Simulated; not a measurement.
# Simulated STM of Ni(100)-c(2x2)-Br, hollow site, part 2 of 4

Aim: Tersoff-Hamann images and vacuum spectra of Ni(100)-c(2x2)-Br, hollow site.

Plane-wave DFT, LDA, built-in PAW (the session's first sound run).

So far, work function, upper face (eV): step 2 (relaxation) 4.55.

### 3. Images and spectra

This step: plane-wave DFT, LDA, built-in PAW; Tersoff-Hamann images.

In the Tersoff-Hamann model the current follows the density of the states between the Fermi level and the bias, at the tip's place. That density is a faint tail, so the mesh is dense, empty bands are added and converged tightly, and narrow windows give the spectrum.

File input.yaml:

```yaml
crystal:
  lattice:
    - [3.52, 0.0, 0.0]
    - [0.0, 3.52, 0.0]
    - [0.0, 0.0, 24.0390179078]
  atoms:
    - { symbol: Ni, position: [0.0, 0.5, 0.3535918161], spin: 0.7 }
    - { symbol: Ni, position: [0.5, 0.0, 0.3535918161], spin: 0.7 }
    - { symbol: Ni, position: [0.0, 0.0, 0.4268061216], spin: 0.7 }
    - { symbol: Ni, position: [0.5, 0.5, 0.4268061216], spin: 0.7 }
    - { symbol: Ni, position: [0.0, 0.5, 0.4950128488], spin: 0.7 }
    - { symbol: Ni, position: [0.5, 0.0, 0.4957745121], spin: 0.7 }
    - { symbol: Ni, position: [0.0, 0.0, 0.5644654561], spin: 0.7 }
    - { symbol: Ni, position: [0.5, 0.5, 0.5644654561], spin: 0.7 }
    - { symbol: Br, position: [0.5, 0.0, 0.6330383414] }
magnetization:
  spin_polarized: true
kpoints:
  mp_grid: { grid: [18, 18, 1] }
hamiltonian:
  xc: lda
scf:
  occupations: { method: fermi_dirac, width: 0.05 }
  convergence: { dr2_threshold: 1.0e-09 }
  n_extra_bands: 20
efield:
  axis: 3
  dipole_correction: true
  ramp_position: 0.97
  ramp_width: 0.06
output:
  band_densities:
    - { e_range: [-0.05, 0] }
    - { e_range: [-0.4, 0] }
    - { e_range: [-1.2, 0] }
    - { e_range: [0, 0.05] }
    - { e_range: [0, 0.4] }
    - { e_range: [0, 1.2] }
    - { e_range: [-2.0, -1.8] }
    - { e_range: [-1.8, -1.6] }
    - { e_range: [-1.6, -1.4] }
    - { e_range: [-1.4, -1.2] }
    - { e_range: [-1.2, -1.0] }
    - { e_range: [-1.0, -0.8] }
    - { e_range: [-0.8, -0.6] }
    - { e_range: [-0.6, -0.4] }
    - { e_range: [-0.4, -0.2] }
    - { e_range: [-0.2, 0.0] }
    - { e_range: [0.0, 0.2] }
    - { e_range: [0.2, 0.4] }
    - { e_range: [0.4, 0.6] }
    - { e_range: [0.6, 0.8] }
    - { e_range: [0.8, 1.0] }
    - { e_range: [1.0, 1.2] }
    - { e_range: [1.2, 1.4] }
    - { e_range: [1.4, 1.6] }
    - { e_range: [1.6, 1.8] }
    - { e_range: [1.8, 2.0] }
  band_residual_tolerance: 0.0001
  dos: { projected: true, e_range: [-5, 4] }
  write_potential: true
  write_density: true
  volumetric_format: npy
```

Run with:

```sh
$ dft run input.yaml --threads 4 --pin off --max-ram 12288MiB --backend cpu --events-out ev --progress --plain --runs-dir out
```

Numbers of over 12 decimals in the logs are rounded to 6 here.

Log:

```text
[...]
Crystal: 9 atoms, lattice volume = 297.853 Å³
Basis set: ecut = 420 eV, 5829 PW (Γ)
Bands: 96, of which v1, the nominal top of the filled ones, is band 76 counted from 1 (75 counted from 0)
Symmetry: 8 space group operations
k-points: 55 of 324
[...]
Starting moments: Σ|m| = 5.6 μB on 8 of 9 sites
[...]
SCF iter   1: F=—  HF=-48870.178505 eV  |F-HF|=—  |Δ(HF+E_count)|=         —  Δρ=3.10e-2 (↑1.78e-2 ↓3.10e-2)  dr2=2.38e1  dr2_m=5.81e-1  M=5.956 μB ∫|m|=6.194 μB  β_m=1.00  ethr=3.10e-3  p=0.000 e·Å  D=9.73e-7 V/Å  ΔV_dip=-0.00 eV  dr2_dipole=3.78e0  V_vac-E_F(+/−)=7.10/7.10 eV  ⟨swp⟩=10.7  Hψ=58488  notcnv=0  defer=497
[...]
SCF iter  20: F=-48878.315352 eV  HF=-48878.315352 eV  |F-HF|=2.11e-10  |Δ(HF+E_count)|=  3.20e-10  Δρ=4.78e-8 (↑1.13e-8 ↓4.78e-8)  dr2=1.32e-11  dr2_m=1.06e-12  M=5.348 μB ∫|m|=5.847 μB  ethr=1.00e-12  p=0.051 e·Å  D=3.11e-2 V/Å  ΔV_dip=-0.75 eV  dr2_dipole=1.14e-12  V_vac-E_F(+/−)=4.53/5.28 eV  ⟨swp⟩=2.1  Hψ=25129  notcnv=0
SCF 1 converged in 20 iterations: F = -48878.315352 eV  dr2 = 1.32e-11
[...]
SCF converged after 20 iterations
an eigenvalue changed by more than its tolerance at an iteration that met the thresholds in force, so the SCF went on 1 time: the last check found none over its tolerance
Magnetization: 5.3479 μB (78.1740 up, 72.8260 down)
Absolute magnetization: 5.8510 μB (∫|ρ↑−ρ↓|, with the PAW one-centre terms)
[...]
Per-site moments (μB) at R_I (Å): [(0.728704, 1.026719), (0.737552, 1.026719), (0.657118, 0.992229), (0.657118, 0.992229), (0.751859, 0.992229), (0.624555, 0.995508), (0.634528, 0.994707), (0.634528, 0.994707), (0.093797, 0.994707)]
Free energy (F): -48878.315352 eV
[...]
Internal energy: -48878.191275 eV  (E = F + TS)
E sigma→0 (E₀):  -48878.253313 eV
Entropy (-TS):   -0.124076 eV (-13.786 meV/atom)
Fermi energy:    2.693417 eV
Dipole field:    D = 0.031123 V/Å  (p = 0.051230 e·Å, saw-weighted, corrected)
Work function:   Φ+ = 4.5318 eV   Φ− = 5.2800 eV
[...]
--- Band table (eV; the first three rows and the last of 110) ---
  k-point 0 ↑: bands = [... 72 lower, 2.1307, 2.1624, 2.2547, 2.2793, 2.2793, 2.2986, 2.5745, 3.9295, ... 16 higher]
  k-point 1 ↑: bands = [... 72 lower, 2.1309, 2.1497, 2.2086, 2.2549, 2.2713, 2.3099, 2.5452, 4.0334, ... 16 higher]
  k-point 2 ↑: bands = [... 72 lower, 2.1011, 2.1345, 2.1516, 2.2170, 2.3167, 2.3626, 2.4746, 4.3050, ... 16 higher]
  k-point 54 ↓: bands = [... 72 lower, 2.8070, 2.8124, 2.8758, 2.8758, 3.3183, 3.5580, 3.5580, 4.0005, ... 16 higher]
--- Band densities, each state counted as filled ---
  window                                       electrons  max residual (eV)  cut levels
  e_range: [-0.05, 0]                0.049383 + 0.496914             1.7e-6           0
  e_range: [-0.4, 0]                 1.222222 + 4.805556             2.9e-6           0
  e_range: [-1.2, 0]               11.966049 + 13.172840             2.9e-6           0
  e_range: [0, 0.05]                 0.160494 + 0.570988             2.5e-6           0
  e_range: [0, 0.4]                  0.490741 + 5.049383             8.5e-6           0
  e_range: [0, 1.2]                  1.675926 + 6.518519             4.3e-5           0
  e_range: [-2, -1.8]                1.685185 + 1.882716             2.7e-6           0
  e_range: [-1.8, -1.6]              2.416667 + 2.712963             2.9e-6           0
  e_range: [-1.6, -1.4]              2.256173 + 1.496914             3.0e-6           0
  e_range: [-1.4, -1.2]              1.981481 + 1.783951             2.9e-6           0
  e_range: [-1.2, -1]                2.450617 + 2.188272             2.3e-6           0
  e_range: [-1, -0.8]                2.567901 + 2.203704             2.9e-6           0
  e_range: [-0.8, -0.6]              3.311728 + 1.780864             2.8e-6           0
  e_range: [-0.6, -0.4]              2.413580 + 2.194444             2.9e-6           0
  e_range: [-0.4, -0.2]              0.972222 + 2.429012             2.8e-6           0
  e_range: [-0.2, 0]                 0.250000 + 2.376543             2.9e-6           0
  e_range: [0, 0.2]                  0.364198 + 3.006173             6.8e-6           0
  e_range: [0.2, 0.4]                0.126543 + 2.043210             8.5e-6           0
  e_range: [0.4, 0.6]                0.271605 + 0.469136             3.2e-5           0
  e_range: [0.6, 0.8]                0.348765 + 0.333333             4.3e-5           0
  e_range: [0.8, 1]                  0.157407 + 0.191358             4.0e-5           0
  e_range: [1, 1.2]                  0.407407 + 0.475309             3.4e-5           0
  e_range: [1.2, 1.4]                0.114198 + 0.083333             3.0e-5           0
  e_range: [1.4, 1.6]                0.222222 + 0.500000             2.3e-5           0
  e_range: [1.6, 1.8]                0.345679 + 0.111111             5.0e-5           0
  e_range: [1.8, 2]                  0.265432 + 0.234568             4.4e-5           0
```

The job ended after 4.9 min (4 threads of Arm Neoverse V1, shared host; peak memory 3.2 GiB; 19 min of CPU time).

The column dr2 measures how far the density is from self-consistency, as an energy; F and HF (Harris–Foulkes) agree once it is small.

Numbers from this step:

```
energy at zero smearing        : -48878.2533 eV
total moment                   : 5.348 μB
work function, upper face      : 4.532 eV
dipole along the normal        : 0.05123 e·Å
decay constant at -0.05 V      : 1.128 Å⁻¹
decay constant at -0.4 V       : 1.209 Å⁻¹
decay constant at -1.2 V       : 1.242 Å⁻¹
decay constant at +0.05 V      : 1.257 Å⁻¹
decay constant at +0.4 V       : 1.179 Å⁻¹
decay constant at +1.2 V       : 1.144 Å⁻¹
step between the vacuum levels : -0.7482 eV
```

Tip height over the top atom over a1 and a2. Constant current at the density 1.044e-05 e/Å^3, sample bias +1.2 V, tip polarisation 0.4 along the up spin.

Ten even steps from '_' (3.88 Å) to '@' (4.10 Å):
```
==++++++**####%%%%@@@@@@@@@@@@@@%%%%####**++++++
====++++****##%%%%@@@@@@@@@@@@@@%%%%##****++++==
======++++**####%%%%@@@@@@@@@@%%%%####**++++====
--======++****####%%%%%%%%%%%%%%####****++======
------====++****####%%%%%%%%%%####****++====----
::::----====++****##############****++====----::
::::::::--====++******######******++====--::::::
......::::--====++++**********++++====--::::....
____....::::--====++++++++++++++====--::::....__
______....::----====++++++++++====----::....____
________..::::--======++++++======--::::..______
________..::::----======++======----::::..______
________..::::--======++++++======--::::..______
______....::----====++++++++++====----::....____
____....::::--====++++++++++++++====--::::....__
......::::--====++++**********++++====--::::....
::::::::--====++******######******++====--::::::
::::----====++****##############****++====----::
------====++****####%%%%%%%%%%####****++====----
--======++****####%%%%%%%%%%%%%%####****++======
======++++**####%%%%@@@@@@@@@@%%%%####**++++====
====++++****##%%%%@@@@@@@@@@@@@@%%%%##****++++==
==++++++**####%%%%@@@@@@@@@@@@@@%%%%####**++++++
++++++++**####%%%%@@@@@@@@@@@@@@%%%%####**++++++
```
Columns: a1 from 0 to 0.958; rows upwards: a2 from 0 to 0.958.

Tip height over the top atom over a1 and a2. Constant current at the density 1.014e-04 e/Å^3, sample bias -0.4 V.

Ten even steps from '_' (2.05 Å) to '@' (2.71 Å):
```
++++****####%%%%@@@@@@@@@@@@@@@@@@%%%%####****++
++++****####%%%%@@@@@@@@@@@@@@@@@@%%%%####****++
++++++****##%%%%%%@@@@@@@@@@@@@@%%%%%%##****++++
==++++++**####%%%%%%@@@@@@@@@@%%%%%%####**++++++
======++****####%%%%%%%%%%%%%%%%%%####****++====
----====++****####%%%%%%%%%%%%%%####****++====--
------====++****########%%########****++====----
::::::--====++******##########******++====--::::
....::::--====++++**************++++====--::::..
____..::::--====++++**********++++====--::::..__
______..::----==++++++++**++++++++==----::..____
______..::----====++++++++++++++====----::..____
______..::----==++++++++**++++++++==----::..____
____..::::--====++++**********++++====--::::..__
....::::--====++++**************++++====--::::..
::::::--====++******##########******++====--::::
------====++****########%%########****++====----
----====++****####%%%%%%%%%%%%%%####****++====--
======++****####%%%%%%%%%%%%%%%%%%####****++====
==++++++**####%%%%%%@@@@@@@@@@%%%%%%####**++++++
++++++****##%%%%%%@@@@@@@@@@@@@@%%%%%%##****++++
++++****####%%%%@@@@@@@@@@@@@@@@@@%%%%####****++
++++****####%%%%@@@@@@@@@@@@@@@@@@%%%%####****++
++******##%%%%%%@@@@@@@@@@@@@@@@@@%%%%%%##******
```
Columns: a1 from 0 to 0.958; rows upwards: a2 from 0 to 0.958.

Tip height over the top atom over a1 and a2. Constant current at the density 1.084e-04 e/Å^3, sample bias -0.4 V, tip polarisation 0.4 along the up spin.

Values in Å, 12 rows by 16 columns, each cell a mean:
```
2.42 2.44 2.50 2.56 2.62 2.66 2.70 2.72 2.72 2.71 2.69 2.65 2.60 2.55 2.48 2.43
2.38 2.40 2.47 2.52 2.59 2.63 2.67 2.69 2.69 2.68 2.66 2.62 2.56 2.51 2.44 2.39
2.30 2.33 2.40 2.46 2.53 2.57 2.61 2.63 2.64 2.63 2.60 2.56 2.50 2.44 2.37 2.32
2.20 2.23 2.30 2.37 2.45 2.49 2.53 2.55 2.56 2.55 2.52 2.48 2.42 2.35 2.27 2.22
2.09 2.13 2.20 2.27 2.35 2.41 2.45 2.47 2.48 2.47 2.44 2.39 2.32 2.26 2.17 2.11
2.03 2.06 2.14 2.21 2.30 2.35 2.40 2.42 2.43 2.42 2.38 2.34 2.26 2.19 2.10 2.05
2.05 2.08 2.16 2.24 2.32 2.37 2.42 2.44 2.45 2.43 2.40 2.36 2.29 2.22 2.13 2.07
2.15 2.18 2.25 2.32 2.40 2.45 2.49 2.51 2.52 2.51 2.48 2.44 2.37 2.30 2.22 2.17
2.25 2.28 2.35 2.42 2.49 2.54 2.58 2.59 2.60 2.59 2.56 2.52 2.46 2.40 2.32 2.27
2.34 2.37 2.44 2.49 2.56 2.61 2.64 2.66 2.67 2.66 2.63 2.60 2.54 2.48 2.41 2.36
2.40 2.43 2.49 2.54 2.61 2.65 2.69 2.70 2.71 2.70 2.67 2.64 2.59 2.53 2.46 2.42
2.42 2.45 2.51 2.57 2.63 2.67 2.71 2.72 2.73 2.72 2.69 2.66 2.61 2.55 2.48 2.44
```
Columns: a1 from 0 to 0.958; rows upwards: a2 from 0 to 0.958.

Tip height over the top atom over a1 and a2. Constant current at the density 2.291e-04 e/Å^3, sample bias -1.2 V.

Ten even steps from '0' (2.08 Å) to '9' (2.70 Å):
```
566677889999999998877666
556677889999999998877665
555667888999999988876655
555667788899999888776655
444566778888888887766544
334456677888888877665443
333445667777877776654433
222344566677777666544322
112234456666666665443221
001223445566666554432210
000123345556665554332100
000123345555555554332100
000123345556665554332100
001223445566666554432210
112234456666666665443221
222344566677777666544322
333445667777877776654433
334456677888888877665443
444566778888888887766544
555667788899999888776655
555667888999999988876655
556677889999999998877665
566677889999999998877666
566678889999999998887666
```
Columns: a1 from 0 to 0.958; rows upwards: a2 from 0 to 0.958.

Density over a1 and a2. Constant height 4 Å over the top atom, sample bias -1.2 V, tip polarisation 0.4 along the up spin.

Values in units of 1e-6 e/Å³, 12 rows by 16 columns, each cell a mean:
```
6.1 6.2 6.4 6.7 7.1 7.3 7.6 7.7 7.8 7.7 7.5 7.3 6.9 6.6 6.3 6.2
5.9 6.0 6.2 6.5 6.8 7.1 7.4 7.5 7.5 7.5 7.3 7.0 6.7 6.4 6.1 6.0
5.6 5.7 5.9 6.1 6.4 6.7 7.0 7.1 7.1 7.1 6.9 6.6 6.3 6.0 5.8 5.6
5.2 5.3 5.5 5.7 6.0 6.3 6.5 6.7 6.7 6.6 6.5 6.2 5.9 5.7 5.4 5.3
5.0 5.0 5.2 5.4 5.7 6.0 6.2 6.3 6.4 6.3 6.1 5.9 5.6 5.4 5.1 5.0
4.8 4.9 5.1 5.3 5.6 5.8 6.0 6.1 6.2 6.1 5.9 5.7 5.5 5.2 5.0 4.9
4.9 4.9 5.1 5.3 5.6 5.9 6.1 6.2 6.2 6.2 6.0 5.8 5.5 5.3 5.0 4.9
5.1 5.2 5.3 5.6 5.9 6.1 6.4 6.5 6.5 6.5 6.3 6.1 5.7 5.5 5.3 5.1
5.4 5.5 5.7 5.9 6.2 6.5 6.8 6.9 6.9 6.9 6.7 6.4 6.1 5.9 5.6 5.5
5.8 5.8 6.1 6.3 6.6 6.9 7.2 7.3 7.4 7.3 7.1 6.8 6.5 6.2 6.0 5.8
6.0 6.1 6.3 6.6 7.0 7.2 7.5 7.6 7.7 7.6 7.4 7.2 6.8 6.5 6.2 6.1
6.2 6.3 6.5 6.7 7.1 7.4 7.7 7.8 7.8 7.8 7.6 7.3 7.0 6.7 6.4 6.2
```
Columns: a1 from 0 to 0.958; rows upwards: a2 from 0 to 0.958.

The local density of states 4 A over the top atom by energy, zero at the Fermi level; values in e/(Å³ eV):

| energy (eV) | mean over the cell | over Br (atom 9) | over Ni (atom 7) |
| --- | --- | --- | --- |
| -1.90 | 1.5e-6 | 2.2e-6 | 1.4e-6 |
| -1.70 | 2.0e-6 | 2.9e-6 | 1.9e-6 |
| -1.50 | 1.1e-6 | 1.6e-6 | 1.1e-6 |
| -1.30 | 2.2e-6 | 3.0e-6 | 2.1e-6 |
| -1.10 | 1.9e-6 | 2.5e-6 | 1.8e-6 |
| -0.90 | 2.1e-6 | 2.8e-6 | 2.0e-6 |
| -0.70 | 5.5e-6 | 6.3e-6 | 5.5e-6 |
| -0.50 | 4.5e-6 | 5.6e-6 | 4.5e-6 |
| -0.30 | 6.5e-6 | 8.6e-6 | 6.2e-6 |
| -0.10 | 7.1e-6 | 8.5e-6 | 7.1e-6 |
| -0.03 | 1.0e-5 | 1.1e-5 | 1.0e-5 |
| 0.03 | 8.5e-6 | 1.2e-5 | 8.3e-6 |
| 0.10 | 9.7e-6 | 1.2e-5 | 9.7e-6 |
| 0.30 | 1.1e-5 | 1.3e-5 | 1.0e-5 |
| 0.50 | 9.1e-6 | 1.2e-5 | 8.8e-6 |
| 0.70 | 9.1e-6 | 1.2e-5 | 8.9e-6 |
| 0.90 | 6.2e-6 | 8.1e-6 | 6.0e-6 |
| 1.10 | 1.3e-5 | 1.6e-5 | 1.3e-5 |
| 1.30 | 7.7e-6 | 8.9e-6 | 7.5e-6 |
| 1.50 | 2.3e-5 | 2.7e-5 | 2.3e-5 |
| 1.70 | 2.5e-5 | 2.8e-5 | 2.5e-5 |
| 1.90 | 2.8e-5 | 3.2e-5 | 2.8e-5 |

Spin polarisation of the vacuum states at 4 A against energy, zero at the Fermi level:

| energy (eV) | mean over the cell | over Br (atom 9) | over Ni (atom 7) |
| --- | --- | --- | --- |
| -1.90 | 0.568 | 0.533 | 0.581 |
| -1.70 | 0.184 | 0.0878 | 0.206 |
| -1.50 | -0.236 | -0.209 | -0.245 |
| -1.30 | -0.427 | -0.448 | -0.419 |
| -1.10 | -0.123 | -0.109 | -0.122 |
| -0.90 | 0.538 | 0.518 | 0.551 |
| -0.70 | 0.667 | 0.635 | 0.677 |
| -0.50 | 0.555 | 0.544 | 0.563 |
| -0.30 | 0.483 | 0.507 | 0.473 |
| -0.10 | -0.101 | -0.0171 | -0.123 |
| -0.03 | 0.312 | 0.348 | 0.291 |
| 0.03 | -0.0483 | 0.147 | -0.0875 |
| 0.10 | -0.311 | -0.276 | -0.326 |
| 0.30 | -0.408 | -0.397 | -0.409 |
| 0.50 | -0.516 | -0.414 | -0.536 |
| 0.70 | 0.0971 | 0.126 | 0.0935 |
| 0.90 | -0.176 | -0.0902 | -0.184 |
| 1.10 | -0.134 | -0.263 | -0.120 |
| 1.30 | 0.147 | 0.108 | 0.150 |
| 1.50 | -0.338 | -0.219 | -0.350 |
| 1.70 | 0.537 | 0.561 | 0.535 |
| 1.90 | 0.0443 | -0.105 | 0.0587 |

States from 0 to 1.2 eV. Planar mean of the window's density against height over the top atom:

| height over the top atom (Å) | planar mean of the window's density (e/Å³) |
| --- | --- |
| 1.50 | 0.00303 |
| 1.75 | 0.00180 |
| 2.00 | 0.00105 |
| 2.25 | 6.1e-4 |
| 2.50 | 3.5e-4 |
| 2.75 | 2.0e-4 |
| 3.00 | 1.1e-4 |
| 3.25 | 6.4e-5 |
| 3.50 | 3.6e-5 |
| 3.75 | 2.0e-5 |
| 4.00 | 1.2e-5 |
| 4.25 | 6.5e-6 |
| 4.50 | 3.7e-6 |
| 4.75 | 2.1e-6 |
| 5.00 | 1.2e-6 |
| 5.25 | 6.6e-7 |
| 5.50 | 3.8e-7 |
| 5.75 | 2.1e-7 |
| 6.00 | 1.2e-7 |
| 6.25 | 7.0e-8 |
| 6.50 | 4.0e-8 |
| 6.75 | 2.3e-8 |
| 7.00 | 1.3e-8 |

Projected DOS per atom over height of the atomic layer and energy from the Fermi level. Layers: Ni2 Ni2 Ni2 Ni2 Br from below.

Ten even steps from '_' (0.07 states/eV) to '@' (3.96 states/eV), each cell a mean:
```
__________
__________
__________
__________
__________
__________
__________
__________
........__
========..
##====++..
@@##**##__
@@++==##__
##++++**__
**==++++__
++******__
--======__
::====--..
::====::__
..==--....
__::::..::
__......::
```
Columns: height of the atomic layer (Å) from 8.5 to 15.2; rows upwards: energy from the Fermi level (eV) from -4.97 to 3.92.

Site moment by atom:

| atom | site moment (μB) |
| --- | --- |
| Ni1 | 0.729 |
| Ni2 | 0.738 |
| Ni3 | 0.657 |
| Ni4 | 0.657 |
| Ni5 | 0.752 |
| Ni6 | 0.625 |
| Ni7 | 0.635 |
| Ni8 | 0.635 |
| Br9 | 0.094 |

Spin density in the ca plane at fractional y = 0.000, with atoms of Ni and Br within 0.2 Å of it.

Ten even steps from '0' (0.0 e/Å³) to '9' (2.1 e/Å³), each cell a mean:
```
00000000004400000003510000000000000000000000
00000000000000000000000000000000000000000000
00000000000000000000000000000000000000000000
00000351000000152000000000000000000000000000
00000692000000294000000000000000000000000000
00000120000000011000000000000000000000000000
00000000000000000000000000000000000000000000
00000000001100000001100000000000000000000000
00000000007810000005920000000000000000000000
```
Columns run along c (16.0 Å, from fractional 0.27 to 0.93 of the cell), rows up along a (3.5 Å). Atoms in or near the plane, at fractional coordinates: Ni at (0.35, 0.50), Ni at (0.43, 0.00), Ni at (0.50, 0.50), Ni at (0.56, 0.00), Br at (0.63, 0.50).

(Continued in part 3 of 4.)

[Logs are printed without paths, hosts, clocks, repeated set-up lines and the standing remarks that a program may print on its own settings, such as how far it seeks lower states.]

[Hosts, paths, dates, database ids (printed as entryN), source tags and the programs' standing remarks are cut or masked in the printed files.]
